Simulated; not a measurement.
# WS2 (2H monolayer): band gap by G0W0 on PBE, part 2 of 2

How far does one-shot GW move the PBE gap of WS2 (2H monolayer)?

PBE, then G0W0 on it, plane waves, PAW. Known limits of the many-body steps: not at the basis limit; coarse mesh for a sheet; no spin-orbit coupling.

So far. Step 3 (The PBE band structure): The gap is direct, at (0.333, 0.333, 0.000).

### 4. The quasiparticle correction

G0W0 replaces the xc potential by the self-energy, built once from these orbitals. Only a window of levels is corrected, while the sums run over the empty bands that the input names.

This step: G0W0 on PBE, plane waves, PAW.

The input, input.yaml:

```yaml
crystal:
  lattice:
    - [3.1593966215, 0.0, 0.0]
    - [-1.5796983107, 2.7361177348, 0.0]
    - [0.0, 0.0, 29.5]
  atoms:
    - { symbol: W, position: [0.3333333333, 0.6666666667, 0.5] }
    - { symbol: S, position: [0.6666666667, 0.3333333333, 0.5534272555] }
    - { symbol: S, position: [0.6666666667, 0.3333333333, 0.4465727445] }
  periodic: [true, true, false]
kpoints:
  mp_grid: { grid: [9, 9, 1] }
hamiltonian:
  xc: pbe
scf:
  occupations: { method: fixed }
  convergence: { dr2_threshold: 1.0e-10 }
gw:
  n_empty_bands: 339
  ecut_chi: 70.0
  qp_bands: [v2, c2]
  qp_kpoints: band_edges
  screening: { model: contour_deformation }
```

Started as:

```console
$ dft run input.yaml --threads 3 --pin off --max-ram 92160MiB --backend cuda --events-out ev --progress --plain --runs-dir out --devices 1 --max-vram 13GiB
```

Numbers of over 12 decimals in the logs are rounded to 6 here.

The program printed:

```text
GPUs: using 1 of 1 available (devices: 1).
[...]
GPU FFT provider: cuFFT
GPU libraries: cuBLAS 13.8.2, cuFFT 12.4.0, cuSOLVER 12.3.4
Crystal: 3 atoms, lattice volume = 255.012 Å³
Basis set: ecut = 420 eV, 4935 PW (Γ)
Bands: 17, of which v1, the nominal top of the filled ones, is band 13 counted from 1 (12 counted from 0)
Symmetry: 12 space group operations
[...]
k-points: 12 of 81 (time reversal used)
[...]
GPU buffer pool allocated for 115200 grid points (all kernels)
[...]
SCF iter   1: F=—  HF=-12191.422140 eV  |F-HF|=—  |Δ(HF+E_count)|=         —  Δρ=2.70e-3  dr2=2.39e-2  ethr=1.77e-3  ⟨swp⟩=7.6  Hψ=1415  notcnv=0  defer=20
[...]
SCF iter   9: F=-12191.428702 eV  HF=-12191.428702 eV  |F-HF|=6.55e-11  |Δ(HF+E_count)|=   2.53e-9  Δρ=8.53e-8  dr2=2.10e-11  ethr=1.00e-12  ⟨swp⟩=12.1  Hψ=1328  notcnv=0
SCF 1 converged in 9 iterations: F = -12191.428702 eV  dr2 = 2.10e-11
[...]
the band table was solved once the SCF had ended and its energy, with any forces and stress, was formed, with the checks that follow a solve (1858 applications of the Hamiltonian). They found nothing against the state; the energy, forces and stress were not computed again (output.eigenvalues in the input reference)
[...]
NSCF: frozen V_eff on 12 k-points
G₀W₀ screening: q 1/12
[... further progress lines ...]
[...]
SCF converged after 9 iterations
Free energy (F): -12191.428702 eV
[...]
Internal energy: -12191.428702 eV  (E = F + TS)
E sigma→0 (E₀):  -12191.428702 eV
Fermi energy:    -5.686206 eV
[...]
--- Band table (eV; the first three rows and the last of 12) ---
  k-point 0: bands = [... 9 lower, -7.8799, -7.2530, -7.2530, -5.8191, -2.7467, -2.7467, -2.6149, -2.6149]
  k-point 1: bands = [... 9 lower, -8.2987, -7.5647, -7.0594, -5.9189, -3.0755, -2.8811, -2.7886, -2.3829]
  k-point 2: bands = [... 9 lower, -8.1892, -7.7852, -7.2766, -6.4201, -3.4332, -3.0678, -2.6322, -1.6895]
  k-point 11: bands = [... 9 lower, -9.5817, -8.9742, -8.1155, -5.6862, -3.7661, -2.3939, -1.6156, -0.0476]
--- G₀W₀: contour deformation, 6 samples at zero and on the imaginary axis and 3 off it, 81 q-points, 339 empty bands' worth ---
  eigenvalues of the whole cell's RPA ε∞ on this k-mesh (on a slab, of 1 + 4πα/V) = 1.1677, 3.6214, 3.6214; static W/v taken at q = 0 is 0.490845
  gw.qp_kpoints: band_edges: 10 of 12 stored k-points solved, in 1 pass; an edge of the gap read off the rows below is read off those points alone
    valence top: of the k-points left out ik 8 came nearest to being solved in a further pass, in band 13 (counted from 1, as in the quasiparticle table): it holds the edge there only if its correction is more favourable than any solved in that band by at least 0.578 eV; those differ by 0.174 eV
    conduction bottom: of the k-points left out ik 7 came nearest to being solved in a further pass, in band 14 (counted from 1, as in the quasiparticle table): it holds the edge there only if its correction is more favourable than any solved in that band by at least 0.553 eV; those differ by 0.155 eV
    ik  band        ε_KS         Σx   Σc(E_QP)       V_xc       Z   E_QP_lin       E_QP  E_QP is
     0    12     -7.2530   -20.2192     1.6945   -18.3127  0.7374    -7.4659    -7.4649  root
     0    13     -5.8191   -18.1860     0.8753   -17.0641  0.7411    -6.0669    -6.0657  root
     0    14     -2.7467   -13.7007    -3.8844   -18.3453  0.7409    -1.9711    -1.9865  root
     0    15     -2.7467   -13.7007    -3.8844   -18.3453  0.7409    -1.9711    -1.9865  root
     1    12     -7.0594   -18.7609     2.0943   -16.2960  0.7380    -7.4334    -7.4300  root
     1    13     -5.9189   -18.5759     0.9443   -17.4003  0.7396    -6.1513    -6.1502  root
     1    14     -3.0755   -13.1603    -3.5958   -17.4099  0.7381    -2.4102    -2.4218  root
     1    15     -2.8811   -13.6284    -3.9290   -18.3056  0.7464    -2.1185    -2.1329  root
     2    12     -7.2766   -18.2564     2.4071   -15.4049  0.7316    -7.7263    -7.7210  root
     2    13     -6.4201   -18.9838     1.1822   -17.5765  0.7344    -6.6463    -6.6452  root
     2    14     -3.4332   -12.8075    -3.5491   -16.9619  0.7451    -2.8187    -2.8279  root
     2    15     -3.0678   -14.4493    -3.7076   -18.8548  0.7337    -2.3566    -2.3699  root
     3    12     -7.2345   -19.5415     2.1316   -17.1102  0.7328    -7.5365    -7.5343  root
     3    13     -6.9270   -18.5908     1.4214   -16.8977  0.7306    -7.2006    -7.1987  root
     3    14     -3.1053   -13.5884    -3.8593   -18.0861  0.7380    -2.4557    -2.4670  root
     3    15     -3.0691   -15.4064    -3.9704   -20.0936  0.7327    -2.3381    -2.3524  root
     4    12     -6.9344   -19.0721     2.1113   -16.6429  0.7372    -7.2546    -7.2522  root
     4    13     -6.7215   -18.1359     1.4951   -16.3011  0.7390    -7.0641    -7.0613  root
     4    14     -2.7973   -16.5340    -4.3298   -21.6067  0.7263    -2.0372    -2.0544  root
     4    15     -2.4871   -14.8066    -4.3439   -19.8212  0.7225    -1.7999    -1.8165  root
     5    12     -6.9410   -18.5899     2.2376   -15.9508  0.7379    -7.3464    -7.3425  root
     5    13     -6.2157   -19.0569     1.0969   -17.7433  0.7361    -6.4333    -6.4323  root
     5    14     -3.4645   -12.8970    -3.4681   -16.9820  0.7447    -2.8384    -2.8477  root
     5    15     -3.0084   -14.0151    -3.7374   -18.4370  0.7345    -2.3109    -2.3239  root
     6    12     -7.1926   -18.7515     2.4108   -15.9262  0.7318    -7.6116    -7.6071  root
     6    13     -6.6161   -19.3936     1.3173   -17.8603  0.7323    -6.8331    -6.8320  root
     6    14     -3.6093   -13.2637    -3.5077   -17.3897  0.7464    -2.9820    -2.9910  root
     6    15     -2.8778   -14.7479    -4.0516   -19.4934  0.7308    -2.1695    -2.1840  root
     9    12     -7.4148   -19.0701     2.5441   -16.1139  0.7264    -7.8316    -7.8270  root
     9    13     -6.4562   -19.2846     1.1942   -17.8860  0.7347    -6.6615    -6.6606  root
     9    14     -3.3982   -13.5293    -3.5254   -17.6609  0.7450    -2.7829    -2.7919  root
     9    15     -2.4646   -16.2706    -4.5502   -21.5590  0.7185    -1.7058    -1.7264  root
    10    12     -7.8654   -19.4091     2.7206   -16.2791  0.7154    -8.2802    -8.2747  root
    10    13     -6.0685   -18.7944     0.8311   -17.7660  0.7414    -6.2665    -6.2658  root
    10    14     -3.2693   -15.7509    -3.6688   -20.0855  0.7373    -2.5922    -2.6035  root
    10    15     -2.1916   -12.5009    -4.2460   -17.4762  0.7391    -1.4462    -1.4623  root
    11    12     -8.1155   -19.8657     2.8305   -16.6445  0.7062    -8.5118    -8.5063  root
    11    13     -5.6862   -18.8266     0.5043   -18.1561  0.7446    -5.8528    -5.8523  root
    11    14     -3.7661   -15.8502    -3.4128   -19.9242  0.7452    -3.0956    -3.1049  root
    11    15     -2.3939   -12.1424    -4.1650   -17.0206  0.7429    -1.6661    -1.6806  root
```

Wall time 31 s (1 × NVIDIA H100 80GB HBM3 (shared by 6 runs) with 3 threads of AMD EPYC 7R13 (Zen 3), shared host); peak memory 1.7 GiB; 55 s of CPU time.

This step gave:

```
bands summed                                 : 352
plane waves in the screening matrix          : 329
q-points in the mesh                         : 81
G0W0 gap on the mesh                         : 2.747 eV
k of the valence top                         : 0.3333, 0.3333, 0
k of the conduction bottom                   : 0.3333, 0.3333, 0
starting gap on the mesh                     : 1.920 eV
Z at the valence top                         : 0.7446
Z at the conduction bottom                   : 0.7452
least direct G0W0 gap on the computed points : 2.747 eV
```

The gap on the mesh goes from 1.92 eV to 2.75 eV, a correction of +0.83 eV. Between the two edge states, bare exchange in place of the xc potential would open the gap by 4.74 eV, and correlation takes back 3.92 eV.

Limits: finite bands, cutoff and mesh; coarse mesh for a sheet; no spin-orbit coupling. v1 is the top filled band, c1 the lowest empty one. The levels before and after the correction (eV, zero at the valence-band top of each column):

```
           conduction bottom  valence top
Kohn-Sham               1.92         0.00
     G0W0               2.75         0.00
```

|  | level | occupation | energy (eV) |
| --- | --- | --- | --- |
| Kohn-Sham | (0.333 0.333 0) v2 | 2 | -2.429 |
| Kohn-Sham | (0.333 0.333 0) v1 | 2 | 0.000 |
| Kohn-Sham | (0.333 0.333 0) c1 | 0 | 1.920 |
| Kohn-Sham | (0.333 0.333 0) c2 | 0 | 3.292 |
| G0W0 | (0.333 0.333 0) v2 | 2 | -2.654 |
| G0W0 | (0.333 0.333 0) v1 | 2 | 0.000 |
| G0W0 | (0.333 0.333 0) c1 | 0 | 2.747 |
| G0W0 | (0.333 0.333 0) c2 | 0 | 4.172 |

How the two edges are built up, in eV (the quasiparticle level is the starting level plus Σx plus Σc less Vxc):

```
 run               edge  start      Σx     Σc     Vxc     Z     QP
G0W0        valence top  -5.69  -18.83   0.50  -18.16  0.74  -5.85
G0W0  conduction bottom  -3.77  -15.85  -3.41  -19.92  0.75  -3.10
```

### 5. What spin-orbit coupling does to the gap

Spin-orbit coupling can split or shift the edges; a non-collinear run measures by how much.

This step: DFT, PBE with spin-orbit coupling, plane waves, PAW.

input.yaml, the sections that differ from step 4:

```yaml
kpoints:
  mp_grid: { grid: [9, 9, 1] }
  band_path:
    path: [[0.0, 0.0, 0.0], [0.5, 0.0, 0.0], [0.3333333333, 0.3333333333, 0.0]]
    npoints: 1
scf:
  occupations: { method: fixed }
  n_extra_bands: 10
magnetization:
  noncollinear: true
  spin_orbit: true
output:
  eigenvalues: true
  forces: true
  stress: true
# crystal, hamiltonian: as in step 4
# gw: removed
```

The program printed:

```text
[...]
GPUs: using 1 of 1 available (devices: 1).
[...]
non-collinear run that drives no moment, with spin-orbit: no starting moment large enough to seed its density (crystal.atoms[].spin), no starting occupations that ask for one, no magnetisation constraint and no magnetic field, so the semilocal B_xc is pinned to zero
[...]
GPU FFT provider: cuFFT
GPU libraries: cuBLAS 13.8.2, cuFFT 12.4.0, cuSOLVER 12.3.4
Crystal: 3 atoms, lattice volume = 255.012 Å³
Basis set: ecut = 420 eV, 4935 PW (Γ), exchange–correlation on 48×48×400 points (8 copies of the dense FFT grid, shifted against one another)
Bands: 36, of which v1, the nominal top of the filled ones, is band 26 counted from 1 (25 counted from 0)
Symmetry: 12 space group operations + 12 with time reversal
[...]
k-points: 12 of 81 (time reversal used)
Projection manifold: j_resolved (fully-relativistic pseudo-atomic orbitals)
[...]
GPU buffer pool allocated for 115200 grid points (all kernels)
[...]
SCF iter   1: F=—  HF=-12216.432038 eV  |F-HF|=—  |Δ(HF+E_count)|=         —  Δρ=2.14e-2  dr2=1.30e0  dr2_m=0.00e0 (ungated)  ethr=3.10e-3  |M|=0.00e0 ∫|m|=0.00e0 μB  |m|>n=0.0e0 m-floor=0.0e0 τ_xc=0.0e0  β_m=0.30  ⟨swp⟩=7.8  Hψ=2767  notcnv=0  defer=67
[...]
SCF iter   9: F=-12216.034654 eV  HF=-12216.034654 eV  |F-HF|=3.32e-9  |Δ(HF+E_count)|=   3.12e-9  Δρ=1.82e-6  dr2=6.68e-9  dr2_m=0.00e0 (ungated)  ethr=3.85e-10  |M|=0.00e0 ∫|m|=0.00e0 μB  |m|>n=0.0e0 m-floor=0.0e0 τ_xc=0.0e0  ⟨swp⟩=30.5  Hψ=4633  notcnv=0
SCF 1 converged in 9 iterations: F = -12216.034654 eV  dr2 = 6.68e-9
[...]
SCF converged after 9 iterations
Magnetization: |M| = 0.0000 μB,  M = (+0.0000, +0.0000, +0.0000) μB
Absolute magnetization: 0.0000 μB (∫|m|)
  site 0: m = (+0.0000, +0.0000, +0.0000) μB, |m| = 0.0000 μB  (R = 0.99 Å)
  site 1: m = (+0.0000, +0.0000, +0.0000) μB, |m| = 0.0000 μB  (R = 0.99 Å)
  site 2: m = (+0.0000, +0.0000, +0.0000) μB, |m| = 0.0000 μB  (R = 0.99 Å)
Free energy (F): -12216.034654 eV
[...]
Internal energy: -12216.034654 eV  (E = F + TS)
E sigma→0 (E₀):  -12216.034654 eV
Fermi energy:    -5.467091 eV
[...]
--- Forces (eV/Å), atoms counted from 1 ---
  atom   1  W      0.00000000    -0.00000000     0.00000000
  atom   2  S      0.00000000     0.00000000     0.09698503
  atom   3  S      0.00000000     0.00000000    -0.09698503
  max |Σ_I F_I| component: 8.10e-17 eV/Å
--- 2D stress c σ (N/m, compression-positive) ---
        1.764859       0.000000       0.000000
        0.000000       1.764859       0.000000
        0.000000       0.000000       0.000000
  P = ½ c Tr σ = 1.7649 N/m
--- Band table (eV; the first three rows and the last of 12) ---
  k-point 0: bands = [... 22 lower, -7.1419, -7.1419, -5.7869, -5.7869, -2.8253, -2.8253, -2.7981, -2.7981, ... 6 higher]
  k-point 1: bands = [... 22 lower, -7.0584, -7.0584, -5.8937, -5.8937, -3.1464, -3.1464, -2.8439, -2.8439, ... 6 higher]
  k-point 2: bands = [... 22 lower, -7.2747, -7.2747, -6.3978, -6.3978, -3.4889, -3.4889, -3.0271, -3.0271, ... 6 higher]
  k-point 11: bands = [... 22 lower, -8.1543, -8.0848, -5.8877, -5.4671, -3.8063, -3.7710, -2.4079, -2.3797, ... 6 higher]
```

The job ended after 10 s (1 × NVIDIA H100 80GB HBM3 (shared by 6 runs) with 3 threads; peak memory 1 GiB; 8.9 s of CPU time).

This step gave:

* gap: 1.661 eV
* valence top at: K
* conduction bottom at: K
* least direct gap: 1.661 eV
* cell height: 29.5 Å
* thickness between outer atoms: 3.152 Å
* ionisation potential (top face): 5.467 eV
* electron affinity (top face): 3.806 eV

The gap stands −0.26 eV against PBE.

With spin-orbit coupling the PBE gap goes from 1.920 eV to 1.661 eV, a change of −0.259 eV, read at the same corners and edge points and on the mesh. Added to the G0W0 gap, 2.747 eV, it gives 2.488 eV.

### 6. Results

| Property | Result |
| --- | --- |
| PBE gap | 1.92 eV, direct |
| G0W0 gap on the mesh | 2.75 eV, from k = (0.333, 0.333, 0.000) to k = (0.333, 0.333, 0.000) |
| with the spin-orbit change | 2.49 eV |
| GW settings | 9×9×1 mesh, 339 empty bands, screening to 70 eV |
| known limits | not at the basis limit; coarse mesh for a sheet |

**Reading.** G0W0 changes the gap by +0.83 eV, from 1.92 eV to 2.75 eV on the mesh: the valence edge shifts by −0.17 eV and the conduction edge by +0.66 eV on the run's own scale; in a sheet such absolute shifts are far from their band limit. Z is 0.74 and 0.75 at the edges, as usual for well-defined quasiparticles. The GW step took 31 s, about 6.8 times the 4.6 s of the PBE step. The run is at finite bands, cutoff and mesh; with a second rung (148 bands and 38 eV gave 2.77 eV, 352 bands and 70 eV 2.75 eV), a line in one over the bands estimates the limit at 2.73 eV on this mesh. Against experiment, by G0W0@PBE with the spin-orbit change: the direct gap of 2.49 eV lies +0.25 eV from the measured 2.238 ± 0.003 eV (electronic, 4 K, encapsulated, 2019); the gap of 2.49 eV lies +0.35 eV from the measured 2.14 eV (transport, 240 K, 2014); the direct gap of 2.49 eV lies −0.24 eV from the measured 2.73 eV (electronic, 2014); the direct gap of 2.49 eV lies +0.49 eV from the measured 2 eV (exciton, 300 K, on sapphire, 2018); the direct gap of 2.49 eV lies +0.52 eV from the measured 1.968 eV (exciton, on SiO2/Si, 2021). An exciton line or allowed optical edge lies below the quasiparticle gap by the binding energy; a forbidden edge can push the onset above it. The computed sheet is free-standing; a substrate or cover screens it further and lowers both gap and binding, while the exciton line moves little. The step to the limit would move the fundamental gap by −0.02 eV. The calculation has static nuclei and no excitons; a measured gap holds zero-point and thermal motion, which mostly lowers it. The mesh in the plane is coarse for a sheet; gap and any exciton binding can still move on denser ones.

[Paths, hosts, dates, memory and timing lines, banners, echoed tables and standing remarks are left out of the program output.]

[Logs are printed without paths, hosts, clocks, repeated set-up lines and the standing remarks that a program may print on its own settings, such as how far it seeks lower states.]

[Runs of the session that timed out or met a known fault of the program may be left out.]

[Cells called generated may have been cut or substituted from an entry of the Crystallography Open Database or the Materials Project.]

[Hosts, paths, dates, database ids (printed as entryN), source tags and the programs' standing remarks are cut or masked in the printed files.]
